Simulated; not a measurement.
# Au wire along [110], 2 atoms a period: bands by functional and under strain, part 2 of 3

Wanted: the relaxed geometry and the bands of the Au wire along [110], 2 atoms a period.

DFT PBE, plane waves, PAW; relaxation of a wire's period (the session's first sound run).

So far. Step 2 (The relaxed wire): The cell's length comes to 2.657 Å with spin left out.

**3. Bands of the perfect wire**

This step: DFT PBE, plane waves, PAW; channels and complex bands of a perfect wire.

At the relaxed period the Bloch states of the perfect wire are found at each energy: those that move forward count the open channels, and those that decay describe how a disturbance dies away inside the wire itself. An energy step of 0.035 eV is under the 0.039 eV that the program asks for its thermal average at 300 K.

input.yaml reads:

```yaml
crystal:
  lattice:
    - [8.88, 0.0, 0.0]
    - [0.0, 8.271, 0.0]
    - [0.0, 0.0, 2.6568893061]
  atoms:
    - { symbol: Au, position: [0.394451263, 0.409099949, 0.0] }
    - { symbol: Au, position: [0.605548737, 0.590873707, 0.5] }
kpoints:
  mp_grid: { grid: [1, 1, 31] }
  band_path: { path: ["Γ", Z], npoints: 50 }
scf:
  occupations: { method: fermi_dirac, width: 0.05 }
hamiltonian:
  xc: pbe
output:
  transmission:
    e_range: [-2, 2]
    de: 0.035
    kmesh: [1, 1]
    reduced_basis: true
    leads: [[0, 0]]
  dos: { e_range: [-5, 4] }
  write_potential: true
  write_density: true
  volumetric_format: npy
  elf: true
```

Run with:

```console
> dft run input.yaml --threads 8 --pin off --max-ram 16384MiB --backend cpu --events-out ev --progress --plain --runs-dir out
```

Numbers of over 12 decimals in the logs are rounded to 6 here.

Output:

```text
[...]
Crystal: 2 atoms, lattice volume = 195.139 Å³
Basis set: ecut = 420 eV, 3847 PW (Γ)
Bands: 23, of which v1, the nominal top of the filled ones, is band 19 counted from 1 (18 counted from 0)
Symmetry: 4 space group operations
[...]
k-points: 16 of 31
[...]
SCF iter   1: F=—  HF=-26296.773066 eV  |F-HF|=—  |Δ(HF+E_count)|=         —  Δρ=1.46e-3  dr2=6.77e-3  ethr=1.77e-3  ⟨swp⟩=6.1  Hψ=1764  notcnv=0
[...]
SCF iter   7: F=-26296.773659 eV  HF=-26296.773659 eV  |F-HF|=4.54e-9  |Δ(HF+E_count)|=   8.24e-8  Δρ=2.05e-6  dr2=6.00e-9  ethr=2.63e-10  ⟨swp⟩=4.8  Hψ=1179  notcnv=0
SCF 1 converged in 7 iterations: F = -26296.773659 eV  dr2 = 6.00e-9
[...]
NSCF: frozen V_eff on 51 k-points
transmission: 4 of 24 steps passed
transmission: 8 of 24 steps passed
[...]
transmission: 24 of 24 steps passed
WARN: The output density's exchange-correlation potential varies sharply where the density is thin. Do not read a vacuum level from v_tot or v_xc, or from such a field of the output density. On a cell that repeats whose density bears no net charge and no dipole along the vacuum's axis use v_es (v_loc + v_h of the components); under efield.dipole_correction with no amplitude use v_es + v_field, which holds any externa [...]
SCF converged after 7 iterations
Free energy (F): -26296.773659 eV
[...]
Internal energy: -26296.767579 eV  (E = F + TS)
E sigma→0 (E₀):  -26296.770619 eV
Entropy (-TS):   -0.006079 eV (-3.040 meV/atom)
Fermi energy:    -1.114741 eV
[...]
--- Band table (eV; the first three rows and the last of 16) ---
  k-point 0: bands = [... 15 lower, -2.9698, -2.3793, -2.1306, -1.7771, -1.5970, 1.5203, 1.7030, 3.3444]
  k-point 1: bands = [... 15 lower, -2.9766, -2.4019, -2.1716, -1.8205, -1.5592, 1.5694, 1.7619, 3.3740]
  k-point 2: bands = [... 15 lower, -3.0005, -2.4635, -2.2871, -1.9396, -1.4544, 1.7103, 1.9285, 3.4614]
  k-point 15: bands = [... 15 lower, -2.8614, -2.2804, -2.2587, 1.7617, 2.5773, 4.3506, 5.0444, 7.0767]
--- Transmission ---
  basis      : 643 plane waves across, 4 finite elements along
  points     : 1, standing for a mesh of 1 x 1
  filling    : by the input's occupations and mesh, since the crystals that have channels conduct as metals do. If one of these is a semiconductor, that mesh has misplaced its level
  energies   : 115 from -2.000000 to 1.990000 eV about the Fermi level, 0.035000 eV apart; the leads are filled to 0.000000 eV, and channels, transmission and decay are at -0.005000 eV
  crystal 0  : Au2, at the sites [0, 0], period 2.6569 Å: whole cells are its period
    offset         : up to 0.0000 Å between an atom of the period and one for which it stands
    filled         : 32.8 meV over the level at which it is neutral
    channels       : 2.000000e0 a spin
    conductance    : 2.1099e14 S/m² at 300 K; may be off by some 0.0 % by where its bands' edges are placed, 0.0 % from the distance to neutral
```

Elapsed: 26 s, on 8 threads of Arm Neoverse V1, shared host; peak memory 1.1 GiB.

Numbers from this step:

```yaml
energy_at_zero_smearing: -26296.7706 eV
channels_at_the_energy_nearest_the_fermi_level_one_spin: 2
conductance_of_the_lead_as_this_run_defines_it: 2.000 G₀
band_gap: 0 eV
```

The open channels of the lead, one spin by energy, zero at the Fermi level:

| energy (eV) | open channels of the lead, one spin |
| --- | --- |
| -2.000 | 7 |
| -1.895 | 7 |
| -1.790 | 6 |
| -1.685 | 4 |
| -1.615 | 4 |
| -1.510 | 6 |
| -1.405 | 6 |
| -1.300 | 6 |
| -1.195 | 5 |
| -1.090 | 3 |
| -0.985 | 2 |
| -0.915 | 2 |
| -0.810 | 2 |
| -0.705 | 2 |
| -0.600 | 1 |
| -0.495 | 1 |
| -0.390 | 2 |
| -0.285 | 2 |
| -0.215 | 2 |
| -0.110 | 2 |
| -0.005 | 2 |
| 0.100 | 2 |
| 0.205 | 2 |
| 0.310 | 2 |
| 0.415 | 2 |
| 0.485 | 2 |
| 0.590 | 2 |
| 0.695 | 2 |
| 0.800 | 2 |
| 0.905 | 2 |
| 1.010 | 2 |
| 1.115 | 2 |
| 1.185 | 2 |
| 1.290 | 2 |
| 1.395 | 2 |
| 1.500 | 2 |
| 1.605 | 2 |
| 1.710 | 2 |
| 1.815 | 2 |
| 1.885 | 2 |

The slowest values at each energy, most degenerate partners merged, listed up to 1.5 1/Å. Table of Im kz of the slowest decaying states by energy, zero at the Fermi level:

| energy (eV) | decay 1 (Å⁻¹) | decay 2 (Å⁻¹) | decay 3 (Å⁻¹) | decay 4 (Å⁻¹) |
| --- | --- | --- | --- | --- |
| -2.000 | 0.231 | 0.303 | 0.764 | 1.22 |
| -1.790 | 0.170 | 0.233 | 0.365 | 1.20 |
| -1.615 | 0.0440 | 0.245 | 0.258 | 0.360 |
| -1.405 | 0.252 | 0.476 | 0.593 | 1.15 |
| -1.195 | 0.129 | 0.248 | 0.595 | 0.715 |
| -0.985 | 0.0654 | 0.190 | 0.229 | 0.241 |
| -0.810 | 0.163 | 0.198 | 0.269 | 0.295 |
| -0.600 | 0.0889 | 0.128 | 0.222 | 0.335 |
| -0.390 | 0.176 | 0.261 | 0.378 | 0.388 |
| -0.215 | 0.216 | 0.285 | 0.403 | 0.425 |
| -0.005 | 0.248 | 0.306 | 0.427 | 0.464 |
| 0.205 | 0.270 | 0.320 | 0.447 | 0.500 |
| 0.415 | 0.285 | 0.330 | 0.464 | 0.534 |
| 0.590 | 0.294 | 0.334 | 0.475 | 0.560 |
| 0.800 | 0.299 | 0.335 | 0.487 | 0.589 |
| 1.010 | 0.301 | 0.332 | 0.495 | 0.617 |
| 1.185 | 0.299 | 0.326 | 0.501 | 0.639 |
| 1.395 | 0.292 | 0.315 | 0.505 | 0.664 |
| 1.605 | 0.282 | 0.298 | 0.507 | 0.686 |
| 1.815 | 0.267 | 0.276 | 0.507 | 0.707 |

The electronic bands at the labelled points (eV, zero at the Fermi level):

```
  point  band 16  band 17  band 18  band 19  band 20  band 21  band 22  band 23
      Γ    -1.86    -1.26    -1.02    -0.66    -0.48     2.63     2.82     4.46
halfway    -2.02    -1.77    -1.62    -1.60     0.91     4.70     5.07     5.97
      Z    -1.77    -1.15    -1.15     3.31     3.31     5.79     5.79     8.36
```

Valence density in the ca plane at fractional y = 0.409, with atoms of Au within 0.2 Å of it. It is the smooth field of the valence electrons, not physical close to the nuclei.

Values in e/Å³, 24 rows by 14 columns, each cell a mean:
```
 0  0  0  0  0  0  0  0  0  0  0  0  0  0
 0  0  0  0  0  0  0  0  0  0  0  0  0  0
 0  0  0  0  0  0  0  0  0  0  0  0  0  0
 0  0  0  0  0  0  0  0  0  0  0  0  0  0
 0  0  0  0  0  0  0  0  0  0  0  0  0  0
 0  0  0  0  0  0  0  0  0  0  0  0  0  0
 0  0  0  0  0  0  0  0  0  0  0  0  0  0
 0  0  0  0  0  0  0  0  0  0  0  0  0  0
 0  0  0  0  0  0  0  0  0  0  0  0  0  0
 0  0  0  0  0  0  0  0  0  0  0  0  0  0
 0  0  0  0  0  0  0  0  0  0  0  0  0  0
 1  1  1  0  0  0  0  0  0  0  0  0  1  1
 5  4  3  2  1  0  0  0  0  0  1  2  3  4
11 10  8  5  2  1  0  0  0  1  2  5  8 10
14 12  9  6  3  1  1  0  1  1  3  6  9 12
 8  8  6  3  1  1  0  0  0  1  1  3  6  8
 2  2  1  1  0  0  0  0  0  0  0  1  1  2
 0  0  0  0  0  0  0  0  0  0  0  0  0  0
 0  0  0  0  0  0  0  0  0  0  0  0  0  0
 0  0  0  0  0  0  0  0  0  0  0  0  0  0
 0  0  0  0  0  0  0  0  0  0  0  0  0  0
 0  0  0  0  0  0  0  0  0  0  0  0  0  0
 0  0  0  0  0  0  0  0  0  0  0  0  0  0
 0  0  0  0  0  0  0  0  0  0  0  0  0  0
```
Columns run along c (2.7 Å), rows up along a (8.9 Å). Atoms in or near the plane, at fractional coordinates: Au at (0.00, 0.39).

Electrostatic potential energy in the ca plane at fractional y = 0.409, with atoms of Au within 0.2 Å of it. With pseudopotentials it is smooth inside the atoms' cores, unlike the true potential.

Ten even steps from '_' (-49 eV) to '@' (4 eV), each cell a mean:
```
@@@@@@@@@@@@@@@@@@@@@@@@@@@@
@@@@@@@@@@@@@@@@@@@@@@@@@@@@
@@@@@@@@@@@@@@@@@@@@@@@@@@@@
@@@@@@@@@@@@@@@@@@@@@@@@@@@@
@@@@@@@@@@@@@@@@@@@@@@@@@@@@
@@@@@@@@@@@@@@@@@@@@@@@@@@@@
@@@@@@@@@@@@@@@@@@@@@@@@@@@@
@@@@@@@@@@@@@@@@@@@@@@@@@@@@
@@@@@@@@@@@@@@@@@@@@@@@@@@@@
@@@@@@@@@@@@@@@@@@@@@@@@@@@@
@@@@@@@@@@@@@@@@@@@@@@@@@@@@
**####%%%%@@@@@@@@@@%%%%####
....::==**%%%%@@%%%%**==::..
________--**%%%%%%**--______
________::**%%%%%%**::______
______::++##%%%%%%##++::____
====++##%%%%@@@@@@%%%%##++==
%%%%%%@@@@@@@@@@@@@@@@@@%%%%
@@@@@@@@@@@@@@@@@@@@@@@@@@@@
@@@@@@@@@@@@@@@@@@@@@@@@@@@@
@@@@@@@@@@@@@@@@@@@@@@@@@@@@
@@@@@@@@@@@@@@@@@@@@@@@@@@@@
@@@@@@@@@@@@@@@@@@@@@@@@@@@@
@@@@@@@@@@@@@@@@@@@@@@@@@@@@
```
Columns run along c (2.7 Å; values clipped at the 3rd and 97th percentile), rows up along a (8.9 Å). Atoms in or near the plane, at fractional coordinates: Au at (0.00, 0.39).

ELF in the ca plane at fractional y = 0.409, with atoms of Au within 0.2 Å of it. It is the smooth field of the valence electrons, not physical close to the nuclei.

Ten even steps from '0' (0.00) to '9' (0.75), each cell a mean:
```
00000000000000
00000000000000
00000000000000
00000000000000
00000011100000
00011111111100
00111222221110
01112233322111
11112233322111
11112222222111
33222222222223
44433222223344
76654322234566
88775333335778
99875433345789
87765433345677
66554333334556
44333322233334
22222211122222
11111111111111
00000000000000
00000000000000
00000000000000
00000000000000
```
Columns run along c (2.7 Å), rows up along a (8.9 Å). Atoms in or near the plane, at fractional coordinates: Au at (0.00, 0.39).

By hand: the program gives 2.1099 × 10^14 S/m² over the cell's cross-section of 73.45 Å² = 7.345 × 10^-19 m², so one cell conducts 1.550 × 10^-4 S. Divided by G0 = 2e²/h = 7.748 × 10^-5 S this is 2.00 G0, a resistance of 6.45 kΩ.

At the computed energy nearest the Fermi level there are 2 channels a spin, and the thermal average gives 2.00 G₀.

**4. Another level of theory, level LDA, cutoff 420 eV**

This step: DFT LDA, plane waves, PAW; bands of a perfect wire at the PBE geometry.

The atoms stay at the PBE geometry and the functional changes. At fixed atoms LDA and the gradient-corrected functionals usually give like bands; this run checks that. Against the first PBE run of this kind, the mesh along the wire has 23 points against 31.

input.yaml, the sections that differ from step 3:

```yaml
kpoints:
  mp_grid: { grid: [1, 1, 23] }
  band_path: { path: ["Γ", Z], npoints: 50 }
hamiltonian:
  xc: lda
# crystal, scf: as in step 3
# output: removed
```

Output:

```text
[...]
Crystal: 2 atoms, lattice volume = 195.139 Å³
Basis set: ecut = 420 eV, 3847 PW (Γ)
Bands: 23, of which v1, the nominal top of the filled ones, is band 19 counted from 1 (18 counted from 0)
Symmetry: 4 space group operations
[...]
k-points: 12 of 23
[...]
SCF iter   1: F=—  HF=-25726.925389 eV  |F-HF|=—  |Δ(HF+E_count)|=         —  Δρ=3.24e-3  dr2=1.94e-2  ethr=1.77e-3  ⟨swp⟩=6.1  Hψ=1333  notcnv=0
[...]
SCF iter   7: F=-25726.921230 eV  HF=-25726.921230 eV  |F-HF|=1.59e-8  |Δ(HF+E_count)|=   4.36e-8  Δρ=2.95e-6  dr2=1.48e-8  ethr=2.63e-10  ⟨swp⟩=5.6  Hψ=905  notcnv=0
SCF 1 converged in 7 iterations: F = -25726.921230 eV  dr2 = 1.48e-8
[...]
SCF converged after 7 iterations
Free energy (F): -25726.921230 eV
[...]
Internal energy: -25726.914496 eV  (E = F + TS)
E sigma→0 (E₀):  -25726.917863 eV
Entropy (-TS):   -0.006733 eV (-3.367 meV/atom)
Fermi energy:    -1.502924 eV
[...]
--- Band table (eV; the first three rows and the last of 12) ---
  k-point 0: bands = [... 15 lower, -3.2920, -2.7054, -2.4545, -2.1151, -1.9972, 1.1458, 1.3805, 3.1194]
  k-point 1: bands = [... 15 lower, -3.3052, -2.7459, -2.5293, -2.1939, -1.9285, 1.2360, 1.4902, 3.1749]
  k-point 2: bands = [... 15 lower, -3.3571, -2.8462, -2.7299, -2.3954, -1.7492, 1.4861, 1.7882, 3.3361]
  k-point 11: bands = [... 15 lower, -3.1801, -2.6468, -2.6177, 1.1809, 2.2612, 3.8398, 4.7639, 6.6652]
```

The job ended after 1.4 s (8 threads; peak memory 0.47 GiB; 8.7 s of CPU time).

This step gave:

```yaml
energy_at_zero_smearing: -25726.9179 eV
```

Electronic bands along the path, in eV, zero at the Fermi level:

```csv
point,band 16,band 17,band 18,band 19,band 20,band 21,band 22,band 23
Γ,-1.79,-1.20,-0.95,-0.61,-0.49,2.65,2.88,4.62
halfway,-1.98,-1.70,-1.58,-1.56,0.90,4.74,5.22,6.17
Z,-1.70,-1.12,-1.12,3.27,3.27,5.75,5.75,8.42
```

Bands cross the Fermi level, as under PBE at the relaxed period.

**5. Levels at the same atoms, level PBEsol, cutoff 420 eV**

This step: DFT PBEsol, plane waves, PAW; bands of a perfect wire at the PBE geometry.

The atoms stay at the PBE geometry and the functional changes. At fixed atoms LDA and the gradient-corrected functionals usually give like bands; this run checks that. Against the first PBE run of this kind, the mesh along the wire has 23 points against 31.

Changes to input.yaml since step 4:

```diff
@@ -14,2 +14,2 @@
 hamiltonian:
-  xc: lda
+  xc: pbesol
```

Output:

```text
[...]
Crystal: 2 atoms, lattice volume = 195.139 Å³
Basis set: ecut = 420 eV, 3847 PW (Γ)
Bands: 23, of which v1, the nominal top of the filled ones, is band 19 counted from 1 (18 counted from 0)
Symmetry: 4 space group operations
[...]
k-points: 12 of 23
[...]
Fermi energy:    -1.219198 eV
[...]
--- Band table (eV; the first three rows and the last of 12) ---
  k-point 0: bands = [... 15 lower, -3.0595, -2.4706, -2.2204, -1.8719, -1.7118, 1.4419, 1.6401, 3.3659]
  k-point 1: bands = [... 15 lower, -3.0726, -2.5112, -2.2947, -1.9501, -1.6436, 1.5317, 1.7484, 3.4209]
  k-point 2: bands = [... 15 lower, -3.1238, -2.6119, -2.4944, -2.1503, -1.4653, 1.7812, 2.0429, 3.5805]
  k-point 11: bands = [... 15 lower, -2.9473, -2.3971, -2.3665, 1.4504, 2.5247, 4.1523, 5.0670, 6.9624]
[key lines of the parts left out:]
SCF converged after 7 iterations
Free energy (F): -26011.645867 eV
```

Run time: 1.4 s. Hardware: 8 threads; peak memory 0.48 GiB; 8.8 s of CPU time.

The electronic bands at the labelled points (eV, zero at the Fermi level):

```
  point  band 16  band 17  band 18  band 19  band 20  band 21  band 22  band 23
      Γ    -1.84    -1.25    -1.00    -0.65    -0.49     2.66     2.86     4.59
halfway    -2.02    -1.75    -1.61    -1.61     0.90     4.75     5.17     6.12
      Z    -1.76    -1.15    -1.15     3.25     3.25     5.78     5.78     8.43
```

Bands cross the Fermi level, as under PBE at the relaxed period.

**6. Levels at the same atoms, level r2SCAN, cutoff 500 eV**

This step: DFT r2SCAN, plane waves, PAW; bands of a perfect wire at the PBE geometry.

The atoms stay at the PBE geometry and the functional changes. r2SCAN also reads the kinetic-energy density; it often gives larger moments and wider gaps than PBE, at a higher cost. Against the first PBE run of this kind, the cutoff is 500 eV against 420 and the mesh along the wire has 23 points against 31.

Changes to input.yaml since step 5:

```diff
@@ -14,2 +14,2 @@
 hamiltonian:
-  xc: pbesol
+  xc: r2scan
```

Output:

```text
[...]
Crystal: 2 atoms, lattice volume = 195.139 Å³
Basis set: ecut = 500 eV, 4939 PW (Γ), exchange–correlation on 288×256×80 points (64 copies of the dense FFT grid, shifted against one another)
Bands: 23, of which v1, the nominal top of the filled ones, is band 19 counted from 1 (18 counted from 0)
Symmetry: 4 space group operations
[...]
k-points: 12 of 23
[...]
Fermi energy:    -1.165017 eV
[...]
--- Band table (eV; the first three rows and the last of 12) ---
  k-point 0: bands = [... 15 lower, -3.2540, -2.6492, -2.3950, -2.0032, -1.6703, 1.6299, 1.8738, 3.5800]
  k-point 1: bands = [... 15 lower, -3.2669, -2.6902, -2.4684, -2.0797, -1.6019, 1.7189, 1.9811, 3.6353]
  k-point 2: bands = [... 15 lower, -3.3175, -2.7926, -2.6669, -2.2768, -1.4203, 1.9680, 2.2749, 3.7962]
  k-point 11: bands = [... 15 lower, -3.1422, -2.5053, -2.4734, 1.6916, 2.8348, 4.4438, 5.4173, 7.2804]
[key lines of the parts left out:]
SCF converged after 7 iterations
Free energy (F): -26324.712067 eV
```

Run time: 3.1 s. Hardware: 8 threads; peak memory 0.88 GiB.

The electronic bands at the labelled points (eV, zero at the Fermi level):

```
  point  band 16  band 17  band 18  band 19  band 20  band 21  band 22  band 23
      Γ    -2.09    -1.48    -1.23    -0.84    -0.51     2.79     3.04     4.75
halfway    -2.23    -2.01    -1.85    -1.77     0.96     4.92     5.37     6.30
      Z    -2.00    -1.31    -1.31     3.47     3.47     6.05     6.05     8.70
```

Bands cross the Fermi level, as under PBE at the relaxed period.

**7. Two-component spinors**

This step: DFT PBE, plane waves, fully relativistic PAW; bands of a perfect wire with spin-orbit coupling.

Spin-orbit coupling mixes the spins and splits bands that cross or touch without it, so it can open or close channels. Fully relativistic datasets take the place of the scalar ones. Against the first PBE run of this kind, the mesh along the wire has 19 points against 31.

input.yaml, the sections that differ from step 6:

```yaml
kpoints:
  mp_grid: { grid: [1, 1, 19] }
  band_path: { path: ["Γ", Z], npoints: 50 }
hamiltonian:
  xc: pbe
  pseudopotentials: { kind: paw_fr }
magnetization:
  noncollinear: true
  spin_orbit: true
# crystal, scf: as in step 6
```

Output:

```text
[...]
non-collinear run that drives no moment, with spin-orbit: no starting moment large enough to seed its density (crystal.atoms[].spin), no starting occupations that ask for one, no magnetisation constraint and no magnetic field, so the semilocal B_xc is pinned to zero
Crystal: 2 atoms, lattice volume = 195.139 Å³
Basis set: ecut = 420 eV, 3847 PW (Γ)
Bands: 46, of which v1, the nominal top of the filled ones, is band 38 counted from 1 (37 counted from 0)
Symmetry: 4 space group operations + 4 with time reversal
[...]
k-points: 10 of 19
Projection manifold: j_resolved (fully-relativistic pseudo-atomic orbitals)
[...]
SCF iter   1: F=—  HF=-26371.990612 eV  |F-HF|=—  |Δ(HF+E_count)|=         —  Δρ=2.54e-2  dr2=1.35e0  dr2_m=0.00e0 (ungated)  ethr=3.10e-3  |M|=0.00e0 ∫|m|=0.00e0 μB  |m|>n=0.0e0 m-floor=0.0e0 τ_xc=0.0e0  β_m=1.00  ⟨swp⟩=9.3  Hψ=1149  notcnv=0  defer=8
[...]
spin=Noncollinear: LDOS preconditioning applied to the charge; magnetization (m_x, m_y, m_z) channels mix plain (no charge-response kernel on spin).
SCF iter   2: F=—  HF=-26372.062821 eV  |F-HF|=—  |Δ(HF+E_count)|=   7.22e-2  Δρ=2.37e-2  dr2=1.47e0  dr2_m=0.00e0 (ungated)  ethr=3.10e-3  |M|=0.00e0 ∫|m|=0.00e0 μB  |m|>n=0.0e0 m-floor=0.0e0 τ_xc=0.0e0  β_m=0.68  ⟨swp⟩=2.9  Hψ=576  notcnv=0  defer=22
[...]
SCF iter   9: F=-26371.628943 eV  HF=-26371.628943 eV  |F-HF|=1.54e-9  |Δ(HF+E_count)|=   1.49e-8  Δρ=2.22e-6  dr2=1.36e-8  dr2_m=0.00e0 (ungated)  ethr=2.63e-10  |M|=0.00e0 ∫|m|=0.00e0 μB  |m|>n=0.0e0 m-floor=0.0e0 τ_xc=0.0e0  ⟨swp⟩=11.0  Hψ=767  notcnv=0
SCF 1 converged in 9 iterations: F = -26371.628943 eV  dr2 = 1.36e-8
[...]
SCF converged after 9 iterations
Magnetization: |M| = 0.0000 μB,  M = (+0.0000, +0.0000, +0.0000) μB
Absolute magnetization: 0.0000 μB (∫|m|)
  site 0: m = (+0.0000, +0.0000, +0.0000) μB, |m| = 0.0000 μB  (R = 1.10 Å)
  site 1: m = (+0.0000, +0.0000, +0.0000) μB, |m| = 0.0000 μB  (R = 1.10 Å)
Free energy (F): -26371.628943 eV
[...]
Internal energy: -26371.616567 eV  (E = F + TS)
E sigma→0 (E₀):  -26371.622755 eV
Entropy (-TS):   -0.012376 eV (-6.188 meV/atom)
Fermi energy:    -1.185252 eV
[...]
--- Band table (eV; the first three rows and the last of 10) ---
  k-point 0: bands = [... 34 lower, -1.8380, -1.8380, -1.7398, -1.7398, -1.3440, -1.3440, 1.4935, 1.4935, ... 4 higher]
  k-point 1: bands = [... 34 lower, -1.9419, -1.9419, -1.7510, -1.7510, -1.3513, -1.3513, 1.6234, 1.6234, ... 4 higher]
  k-point 2: bands = [... 34 lower, -2.1766, -2.1766, -1.9243, -1.9243, -1.2091, -1.2091, 1.9747, 1.9747, ... 4 higher]
  k-point 9: bands = [... 34 lower, -2.1032, -2.1032, 1.4016, 1.4016, 2.5890, 2.5890, 4.2078, 4.2078, ... 4 higher]
```

It took 11 s on 8 threads; peak memory 1.2 GiB; 82 s of CPU time.

Numbers from this step:

| Property | Result |
| --- | --- |
| energy at zero smearing | -26371.6228 eV |

The electronic bands at the labelled points (eV, zero at the Fermi level):

| point | band 33 | band 34 | band 35 | band 36 | band 37 | band 38 | band 39 | band 40 |
| --- | --- | --- | --- | --- | --- | --- | --- | --- |
| Γ | -1.26 | -1.26 | -0.65 | -0.65 | -0.55 | -0.55 | -0.16 | -0.16 |
| halfway | -1.42 | -1.42 | -1.33 | -1.33 | -1.19 | -1.19 | 0.97 | 0.97 |
| Z | -0.92 | -0.92 | -0.92 | -0.92 | 3.26 | 3.26 | 3.26 | 3.26 |

Bands cross the Fermi level, as under PBE at the relaxed period, with no moment.

(Continued in part 3 of 3.)

[Logs are printed without paths, hosts, clocks, repeated set-up lines and the standing remarks that a program may print on its own settings, such as how far it seeks lower states.]

[Hosts, paths, dates, database ids (printed as entryN), source tags and the programs' standing remarks are cut or masked in the printed files.]
